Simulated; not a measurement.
# NbGe2N4 bilayer (AA') in a perpendicular field, part 2 of 4

Aim: how the NbGe2N4 bilayer (AA') screens a field along its normal, and what the field does to its bands. A positive field points along +c.

Plane-wave DFT, LDA, built-in PAW.

So far. Step 2 (Relaxation): The lattice constant a goes from 3.020 to 3.029 Å.

**3. Single point, field 0, start network**

A sawtooth potential applies the field, turning back in the middle of the vacuum. With the dipole correction the typed value is the field outside the slab. The induced dipole is small, so the SCF threshold is tight.

The cell differs from the one that the last finished run ended in (c 67.151 → 35.237 Å).

Contents of input.yaml:

```yaml
crystal:
  lattice:
    - [3.0293565563, 0.0, 0.0]
    - [-1.5146782781, 2.6234997349, 0.0]
    - [0.0, 0.0, 35.2367049267]
  atoms:
    - { symbol: "N", position: [0.0, 0.0, 0.2554154828] }
    - { symbol: Ge, position: [0.3333333333, 0.6666666667, 0.2719981823] }
    - { symbol: "N", position: [0.3333333333, 0.6666666667, 0.3246462355] }
    - { symbol: Nb, position: [0.0, 0.0, 0.3588900347] }
    - { symbol: "N", position: [0.3333333333, 0.6666666667, 0.3931350989] }
    - { symbol: Ge, position: [0.3333333333, 0.6666666667, 0.4457722674] }
    - { symbol: "N", position: [0.0, 0.0, 0.4621959529] }
    - { symbol: "N", position: [0.3333333333, 0.6666666667, 0.5378040501] }
    - { symbol: Ge, position: [0.0, 0.0, 0.5542277363] }
    - { symbol: "N", position: [0.0, 0.0, 0.6068649048] }
    - { symbol: Nb, position: [0.3333333333, 0.6666666667, 0.6411099673] }
    - { symbol: "N", position: [0.0, 0.0, 0.6753537646] }
    - { symbol: Ge, position: [0.0, 0.0, 0.7280018176] }
    - { symbol: "N", position: [0.3333333333, 0.6666666667, 0.7445845172] }
kpoints:
  mp_grid: { grid: [18, 18, 1] }
  band_path:
    path: [[0, 0, 0], [0.5, 0, 0], [0.33333333, 0.33333333, 0], [0, 0, 0]]
    npoints: 16
hamiltonian:
  xc: lda
scf:
  occupations: { method: fermi_dirac, width: 0.02585 }
  convergence: { dr2_threshold: 1.0e-10 }
efield:
  axis: 3
  dipole_correction: true
  ramp_position: 0.97
  ramp_width: 0.06
  amplitude: 0
output:
  dos: { projected: true, e_range: [-6, 5] }
  bader: true
  write_potential: true
  write_density: true
  volumetric_format: npy
  elf: true
```

Started as:

```
dft run input.yaml --threads 4 --pin off --max-ram 12288MiB --backend cpu --events-out ev --progress --plain --runs-dir out
```

Numbers of over 12 decimals in the logs are rounded to 6 here.

What it wrote:

```text
[...]
Crystal: 14 atoms, lattice volume = 280.044 Å³
Basis set: ecut = 420 eV, 5409 PW (Γ)
Bands: 75, of which v1, the nominal top of the filled ones, is band 61 counted from 1 (60 counted from 0)
Symmetry: 6 space group operations
k-points: 37 of 324 (time reversal used)
[...]
SCF iter   1: F=—  HF=-28745.290388 eV  |F-HF|=—  |Δ(HF+E_count)|=         —  Δρ=9.63e-3  dr2=3.42e-1  ethr=1.77e-3  p=0.000 e·Å  D=2.42e-10 V/Å  ΔV_dip=-0.00 eV  dr2_dipole=1.05e-5  V_vac-E_F(+/−)=6.18/6.18 eV  ⟨swp⟩=7.7  Hψ=11390  notcnv=0  defer=160
efield: sawtooth ramp at fractional position 0.9700 (set: `efield.ramp_position`, or a place that a band, a saddle search or an elastic batch's reference lends), width 0.0600; the density the first Hamiltonian is built on has a dipole p = 0.000 e·Å; the dipole correction subtracts the counter field D = 2.42e-10 V/Å, which shifts the + side's vacuum level by -0.00 eV against the − side's; the planar-averaged density in the ramp window peaks in size at 1.2e-5 e/Å³
[...]
SCF iter   2: F=—  HF=-28745.266560 eV  |F-HF|=—  |Δ(HF+E_count)|=   2.38e-2  Δρ=8.41e-3  dr2=1.87e-1  ethr=2.80e-4  p=0.000 e·Å  D=3.52e-8 V/Å  ΔV_dip=-0.00 eV  dr2_dipole=5.75e-6  V_vac-E_F(+/−)=6.23/6.23 eV  ⟨swp⟩=3.1  Hψ=4996  notcnv=0  defer=281
[...]
SCF iter  14: F=-28745.215446 eV  HF=-28745.215446 eV  |F-HF|=5.82e-11  |Δ(HF+E_count)|=  7.93e-10  Δρ=1.20e-7  dr2=3.29e-11  ethr=1.00e-12  p=0.000 e·Å  D=4.55e-9 V/Å  ΔV_dip=-0.00 eV  dr2_dipole=1.07e-18  V_vac-E_F(+/−)=6.05/6.05 eV  ⟨swp⟩=14.0  Hψ=9951  notcnv=0
SCF 1 converged in 14 iterations: F = -28745.215446 eV  dr2 = 3.29e-11
[...]
NSCF: frozen V_eff on 49 k-points
efield: sawtooth ramp at fractional position 0.9700 (kept from the solve that this one continues, or follows in the run), width 0.0600; the density the first Hamiltonian is built on has a dipole p = 0.000 e·Å; the dipole correction subtracts the counter field D = 4.55e-9 V/Å, which shifts the + side's vacuum level by -0.00 eV against the − side's; the planar-averaged density in the ramp window peaks in size at 4.9e-6 e/Å³
[...]
SCF converged after 14 iterations
Free energy (F): -28745.215446 eV
[...]
Internal energy: -28745.197060 eV  (E = F + TS)
E sigma→0 (E₀):  -28745.206253 eV
Entropy (-TS):   -0.018386 eV (-1.313 meV/atom)
Fermi energy:    4.215881 eV
Dipole field:    D = 0.000000 V/Å  (p = 0.000000 e·Å, saw-weighted, corrected)
Work function:   Φ+ = 6.0488 eV   Φ− = 6.0488 eV
Levels:          The Fermi level and band energies are counted from a zero that moves with the ramp; work functions are not
[...]
--- Band table (eV; the first three rows and the last of 37) ---
  k-point 0: bands = [... 57 lower, 2.1826, 2.4697, 3.1213, 4.7705, 4.9967, 6.5297, 6.5311, 6.9941, ... 10 higher]
  k-point 1: bands = [... 57 lower, 2.1292, 2.6495, 3.1608, 4.8998, 5.0819, 6.6696, 6.6925, 6.8655, ... 10 higher]
  k-point 2: bands = [... 57 lower, 2.0505, 2.7885, 3.1687, 5.0277, 5.1033, 6.7099, 6.8229, 6.9611, ... 10 higher]
  k-point 36: bands = [... 57 lower, 2.3037, 2.9716, 2.9716, 4.6612, 4.6669, 6.7023, 6.7023, 8.5247, ... 10 higher]
--- Bader charges: 14 sites ---
  site symbol  charge [e]  shift [e]
     0      N     -1.4510     0.0176
     1     Ge      1.9552     0.0230
     2      N     -1.4900     0.0056
     3     Nb      1.9712     0.0002
     4      N     -1.4908     0.0056
     5     Ge      1.9613     0.0231
     6      N     -1.4559     0.0177
     7      N     -1.4559     0.0177
     8     Ge      1.9613     0.0231
     9      N     -1.4908     0.0056
    10     Nb      1.9713     0.0002
    11      N     -1.4900     0.0056
    12     Ge      1.9552     0.0230
    13      N     -1.4510     0.0176
  estimated error of the sums over rays = 7.1e-4 e
```

The job ended after 87 s (4 threads of Arm Neoverse V1, shared host; peak memory 1.3 GiB; 5.8 min of CPU time).

Numbers from this step:

```
energy at zero smearing   : -28745.2063 eV
work function, upper face : 6.049 eV
dipole along the normal   : 5.23e-9 e·Å
```

Running mean over a fixed 2.8 Å (it still follows the layers) of the planar mean; the ramp of the sawtooth is left out. Electron's electrostatic potential energy less the Fermi level against z:

z (Å), electron's electrostatic potential energy less the Fermi level (eV) and a bar from the least value:
```
        4        6.0 ##############################
        5        6.0 ##############################
        6        6.0 ##############################
        7        5.5 #############################
        8       -0.6 ###################
        9       -6.3 #########
       10       -8.1 ######
       11       -7.1 ########
       12      -10.8 ##
       13      -11.8 
       14       -8.0 ######
       15       -8.0 ######
       16       -7.0 ########
       17       -3.4 ##############
       18       -2.5 ################
       19       -6.5 #########
       20       -8.2 ######
       21       -7.2 ########
       22      -11.0 #
       23      -11.6 
       24       -7.8 #######
       25       -8.1 ######
       26       -6.8 ########
       27       -2.4 ################
       28        4.8 ############################
       29        6.0 ##############################
       30        6.0 ##############################
       31        6.0 ##############################
```

The density of states has structure finer than the step of the table below, so its rows give means over 0.2 eV, whole bins alone (the curve runs from -6 to 1.99 eV). Peaks (eV: height): -5.94: 11.0, -5.53: 12.0, -4.81: 15.9, -2.94: 14.1, -2.06: 15.6, -1.89: 32.6, -0.07: 18.4.

The density of states by energy, zero at the Fermi level; means over each step:

```csv
energy (eV),density of states (states/eV a cell)
-5.8,4.92
-5.6,7.36
-5.4,7.12
-5.2,6.33
-5.0,7.76
-4.8,12.1
-4.6,9.17
-4.4,8.76
-4.2,7.38
-4.0,5.89
-3.8,5.02
-3.6,5.42
-3.4,3.67
-3.2,5.78
-3.0,9.78
-2.8,9.93
-2.6,9.09
-2.4,9.27
-2.2,10.1
-2.0,12.1
-1.8,9.78
-1.6,6.01
-1.4,4.20
-1.2,1.56
-1.0,0.691
-0.8,0
-0.6,0
-0.4,0
-0.2,3.42
0.0,9.31
0.2,3.01
0.4,1.63
0.6,0.998
0.8,1.43
1.0,0.114
1.2,0
```

Projected DOS per atom over height of the atomic layer and energy from the Fermi level. Layers: N Ge N Nb N Ge N N Ge N Nb N Ge N from below.

Ten even steps from '_' (0.00 states/eV) to '@' (3.08 states/eV), each cell a mean:
```
____________________________
____________________________
____________________________
______..____________..______
______::____________::______
______@@____________@@______
____________________________
____________________________
____________________________
..__..__..__::::__..__..__..
==__--__::__----__::__--__==
--__==..==__::::__==..==__--
::__==..--__....__--..==__::
::__--::--__----__--::--__::
..__......__....__......__..
..__......__....__......__..
..__......__....__......__..
::__::::::__::::__::::::__::
--..::::::..----..::::::..--
..__....::__::::__::....__..
....::................::....
..__..__..__....__..__..__..
```
Columns: height of the atomic layer (Å) from 9 to 26.2 (not evenly spaced); rows upwards: energy from the Fermi level (eV) from -5.96 to 1.96.

Electronic bands along the path, in eV, zero at the Fermi level:

```csv
point,band 57,band 58,band 59,band 60,band 61,band 62,band 63,band 64
Γ,-2.03,-2.03,-1.75,-1.09,0.55,0.78,2.31,2.32
halfway,-2.55,-2.29,-1.66,-1.42,0.13,0.14,2.77,2.90
M,-2.05,-2.00,-1.65,-1.64,-0.07,-0.05,2.69,2.77
halfway,-2.05,-1.89,-1.67,-1.54,0.07,0.10,3.27,3.27
K,-1.91,-1.91,-1.24,-1.24,0.45,0.45,2.49,2.49
halfway,-2.16,-1.94,-1.72,-1.56,-0.05,-0.03,3.21,3.24
Γ,-2.03,-2.03,-1.75,-1.09,0.55,0.78,2.31,2.32
```

Electrostatic potential energy in the ca plane at fractional y = 0.667, with atoms of Ge and N and Nb within 0.2 Å of it. With pseudopotentials it is smooth inside the atoms' cores, unlike the true potential.

Ten even steps from '0' (-60 eV) to '9' (10 eV), each cell a mean:
```
99998889999998767899998888999987678999999999
99998889999998767899999888999987678999999999
99987788999998878899988767899998788999999999
68864457999986578999985213789999865899999999
05743346899961048999871000589999710499999999
04743246899961048999861000589999610489999999
57864457999985478999984103689999854799999999
99987778999998888899987667899998888999999999
```
Columns run along c (16.0 Å, from fractional 0.40 to 0.85 of the cell; values clipped at the 3rd and 97th percentile), rows up along a (3.0 Å). Atoms in or near the plane, at fractional coordinates: Ge at (0.45, 0.33), N at (0.54, 0.33), Nb at (0.64, 0.33), N at (0.74, 0.33).

Valence density in the ca plane at fractional y = 0.667, with atoms of Ge and N and Nb within 0.2 Å of it. It is the smooth field of the valence electrons, not physical close to the nuclei.

Values in e/Å³, 5 rows by 16 columns, each cell a mean:
```
 0  0  0  0  0  0  0  0  0  0  0  1  0  0  0  0
 0  0  0  0  0  0  0  0  1  0  0  1  0  0  0  0
 0  0  0  0  0  0  0  0  9  1  2  0  2  1  8  1
 0  0  0  0  0  0  0  0 16  1  3  1  2  2 16  1
 0  0  0  0  0  0  0  0  1  0  1  0  1  0  1  0
```
Columns run along c (16.0 Å, from fractional 0.04 to 0.49 of the cell), rows up along a (3.0 Å). Atoms in or near the plane, at fractional coordinates: Ge at (0.27, 0.33), N at (0.32, 0.33), N at (0.39, 0.33), Ge at (0.45, 0.33).

ELF in the ca plane at fractional y = 0.667, with atoms of Ge and N and Nb within 0.2 Å of it. It is the smooth field of the valence electrons, not physical close to the nuclei.

Values, 5 rows by 16 columns, each cell a mean:
```
0.00 0.00 0.01 0.15 0.55 0.55 0.14 0.14 0.33 0.20 0.12 0.29 0.61 0.25 0.13 0.27
0.00 0.00 0.00 0.09 0.42 0.45 0.24 0.47 0.26 0.34 0.39 0.28 0.50 0.17 0.37 0.47
0.00 0.00 0.00 0.02 0.18 0.15 0.41 0.66 0.41 0.61 0.66 0.20 0.21 0.12 0.76 0.65
0.00 0.00 0.00 0.01 0.16 0.09 0.42 0.53 0.44 0.57 0.62 0.16 0.16 0.14 0.79 0.56
0.00 0.00 0.00 0.05 0.32 0.36 0.32 0.67 0.29 0.49 0.57 0.27 0.40 0.13 0.56 0.62
```
Columns run along c (16.0 Å, from fractional 0.11 to 0.57 of the cell), rows up along a (3.0 Å). Atoms in or near the plane, at fractional coordinates: Ge at (0.27, 0.33), N at (0.32, 0.33), N at (0.39, 0.33), Ge at (0.45, 0.33), N at (0.54, 0.33).

The work function of the upper face is 6.05 eV.

**4. Atoms held, field 0.03 V/Å**

Changes to input.yaml since step 3:

```diff
@@ -35,6 +35,4 @@
   ramp_width: 0.06
-  amplitude: 0
+  amplitude: 0.03
 output:
-  dos: { projected: true, e_range: [-6, 5] }
-  bader: true
   write_potential: true
@@ -42,2 +40 @@
   volumetric_format: npy
-  elf: true
```

What it wrote:

```text
[...]
Crystal: 14 atoms, lattice volume = 280.044 Å³
Basis set: ecut = 420 eV, 5409 PW (Γ)
Bands: 75, of which v1, the nominal top of the filled ones, is band 61 counted from 1 (60 counted from 0)
Symmetry: 6 space group operations
k-points: 37 of 324 (time reversal used)
[...]
k-point 0: bands = [... 57 lower, 2.1829, 2.4696, 3.1214, 4.7705, 4.9967, 6.5246, 6.5360, 6.9929, ... 10 higher]
  k-point 1: bands = [... 57 lower, 2.1292, 2.6495, 3.1608, 4.8997, 5.0819, 6.6680, 6.6939, 6.8655, ... 10 higher]
  k-point 2: bands = [... 57 lower, 2.0505, 2.7885, 3.1687, 5.0276, 5.1033, 6.7097, 6.8227, 6.9613, ... 10 higher]
  k-point 36: bands = [... 57 lower, 2.3090, 2.9672, 2.9760, 4.6612, 4.6669, 6.7021, 6.7024, 8.5246, ... 10 higher]
[key lines of the parts left out:]
SCF converged after 16 iterations
Free energy (F): -28745.215806 eV
Fermi energy:    4.215867 eV
Dipole field:    D = 0.015508 V/Å  (p = 0.024000 e·Å, saw-weighted, corrected)
```

The job ended after 67 s (4 threads; peak memory 1.2 GiB).

The dipole is 0.0240 e·Å.

**5. Atoms held, field -0.03 V/Å**

Changes to input.yaml since step 4:

```diff
@@ -35,3 +35,3 @@
   ramp_width: 0.06
-  amplitude: 0.03
+  amplitude: -0.03
 output:
```

What it wrote:

```text
[...]
Crystal: 14 atoms, lattice volume = 280.044 Å³
Basis set: ecut = 420 eV, 5409 PW (Γ)
Bands: 75, of which v1, the nominal top of the filled ones, is band 61 counted from 1 (60 counted from 0)
Symmetry: 6 space group operations
k-points: 37 of 324 (time reversal used)
[...]
k-point 0: bands = [... 57 lower, 2.1829, 2.4696, 3.1214, 4.7705, 4.9967, 6.5246, 6.5360, 6.9929, ... 10 higher]
  k-point 1: bands = [... 57 lower, 2.1292, 2.6495, 3.1608, 4.8997, 5.0819, 6.6680, 6.6939, 6.8655, ... 10 higher]
  k-point 2: bands = [... 57 lower, 2.0505, 2.7885, 3.1687, 5.0276, 5.1033, 6.7097, 6.8227, 6.9613, ... 10 higher]
  k-point 36: bands = [... 57 lower, 2.3090, 2.9672, 2.9760, 4.6612, 4.6669, 6.7021, 6.7024, 8.5246, ... 10 higher]
[key lines of the parts left out:]
SCF converged after 16 iterations
Free energy (F): -28745.215806 eV
Fermi energy:    4.215867 eV
Dipole field:    D = -0.015507 V/Å  (p = -0.023999 e·Å, saw-weighted, corrected)
```

Wall time 66 s (4 threads); peak memory 1.2 GiB; 4.4 min of CPU time.

The dipole is -0.0240 e·Å.

**6. Atoms held, field 0.15 V/Å**

Changes to input.yaml since step 5:

```diff
@@ -33,5 +33,5 @@
   dipole_correction: true
-  ramp_position: 0.97
-  ramp_width: 0.06
-  amplitude: -0.03
+  ramp_position: 0.9549
+  ramp_width: 0.0902
+  amplitude: 0.15
 output:
```

What it wrote:

```text
[...]
Crystal: 14 atoms, lattice volume = 280.044 Å³
Basis set: ecut = 420 eV, 5409 PW (Γ)
Bands: 75, of which v1, the nominal top of the filled ones, is band 61 counted from 1 (60 counted from 0)
Symmetry: 6 space group operations
k-points: 37 of 324 (time reversal used)
[...]
k-point 0: bands = [... 57 lower, 2.1868, 2.4691, 3.1217, 4.7690, 4.9971, 6.5009, 6.5572, 6.9813, ... 10 higher]
  k-point 1: bands = [... 57 lower, 2.1325, 2.6487, 3.1612, 4.8983, 5.0822, 6.6459, 6.7108, 6.8642, ... 10 higher]
  k-point 2: bands = [... 57 lower, 2.0502, 2.7876, 3.1693, 5.0264, 5.1036, 6.7037, 6.8193, 6.9664, ... 10 higher]
  k-point 36: bands = [... 57 lower, 2.3291, 2.9501, 2.9941, 4.6608, 4.6665, 6.7013, 6.7025, 8.5227, ... 10 higher]
[key lines of the parts left out:]
SCF converged after 17 iterations
Free energy (F): -28745.224443 eV
Fermi energy:    4.215550 eV
Dipole field:    D = 0.077512 V/Å  (p = 0.119959 e·Å, saw-weighted, corrected)
```

Elapsed: 67 s, on 4 threads; peak memory 1.2 GiB; 4.4 min of CPU time.

The dipole is 0.120 e·Å.

**7. Single point, field 0.25 V/Å**

Changes to input.yaml since step 6:

```diff
@@ -35,3 +35,3 @@
   ramp_width: 0.0902
-  amplitude: 0.15
+  amplitude: 0.25
 output:
```

What it wrote:

```text
[...]
Crystal: 14 atoms, lattice volume = 280.044 Å³
Basis set: ecut = 420 eV, 5409 PW (Γ)
Bands: 75, of which v1, the nominal top of the filled ones, is band 61 counted from 1 (60 counted from 0)
Symmetry: 6 space group operations
k-points: 37 of 324 (time reversal used)
[...]
k-point 0: bands = [... 57 lower, 2.1911, 2.4682, 3.1223, 4.7662, 4.9978, 6.4798, 6.5735, 6.9710, ... 10 higher]
  k-point 1: bands = [... 57 lower, 2.1367, 2.6473, 3.1620, 4.8956, 5.0829, 6.6221, 6.7249, 6.8623, ... 10 higher]
  k-point 2: bands = [... 57 lower, 2.0497, 2.7859, 3.1704, 5.0243, 5.1042, 6.6928, 6.8143, 6.9743, ... 10 higher]
  k-point 36: bands = [... 57 lower, 2.3449, 2.9363, 3.0096, 4.6600, 4.6660, 6.7002, 6.7023, 8.5193, ... 10 higher]
[key lines of the parts left out:]
SCF converged after 17 iterations
Free energy (F): -28745.240438 eV
Fermi energy:    4.214962 eV
Dipole field:    D = 0.129193 V/Å  (p = 0.199942 e·Å, saw-weighted, corrected)
```

Elapsed: 68 s, on 4 threads; peak memory 1.2 GiB; 4.5 min of CPU time.

The dipole is 0.200 e·Å.

**8. Atoms held, field -0.25 V/Å**

Changes to input.yaml since step 7:

```diff
@@ -35,4 +35,6 @@
   ramp_width: 0.0902
-  amplitude: 0.25
+  amplitude: -0.25
 output:
+  dos: { projected: true, e_range: [-6, 5] }
+  bader: true
   write_potential: true
@@ -40 +42,2 @@
   volumetric_format: npy
+  elf: true
```

What it wrote:

```text
[...]
Crystal: 14 atoms, lattice volume = 280.044 Å³
Basis set: ecut = 420 eV, 5409 PW (Γ)
Bands: 75, of which v1, the nominal top of the filled ones, is band 61 counted from 1 (60 counted from 0)
Symmetry: 6 space group operations
k-points: 37 of 324 (time reversal used)
[...]
2      N     -1.4892     0.0055
     3     Nb      1.9736     0.0002
     4      N     -1.4911     0.0056
     5     Ge      1.9612     0.0231
     6      N     -1.4561     0.0177
     7      N     -1.4557     0.0177
     8     Ge      1.9613     0.0231
     9      N     -1.4905     0.0056
    10     Nb      1.9688     0.0002
    11      N     -1.4908     0.0056
    12     Ge      1.9543     0.0230
    13      N     -1.4583     0.0176
  estimated error of the sums over rays = 6.9e-4 e
[key lines of the parts left out:]
SCF converged after 17 iterations
Free energy (F): -28745.240438 eV
Fermi energy:    4.214962 eV
Dipole field:    D = -0.129193 V/Å  (p = -0.199942 e·Å, saw-weighted, corrected)
```

Wall time 99 s (4 threads); peak memory 1.3 GiB; 6.5 min of CPU time.

The dipole is -0.200 e·Å.

(Part 2 of 4 ends here.)

[Logs are printed without paths, hosts, clocks, repeated set-up lines and the standing remarks that a program may print on its own settings, such as how far it seeks lower states.]

[Hosts, paths, dates, database ids (printed as entryN), source tags and the programs' standing remarks are cut or masked in the printed files.]

[Maps of the electrostatic potential energy from the program leave out the sawtooth potential of an applied field or a dipole correction, so their vacuum need not be flat; planar profiles and work functions include it.]

[The density of states shown here was stored with 400 of the rows of the run's finer table, so its peaks can read low, often by over a quarter, or be missed, and its means over a window can be off by a tenth or more.]
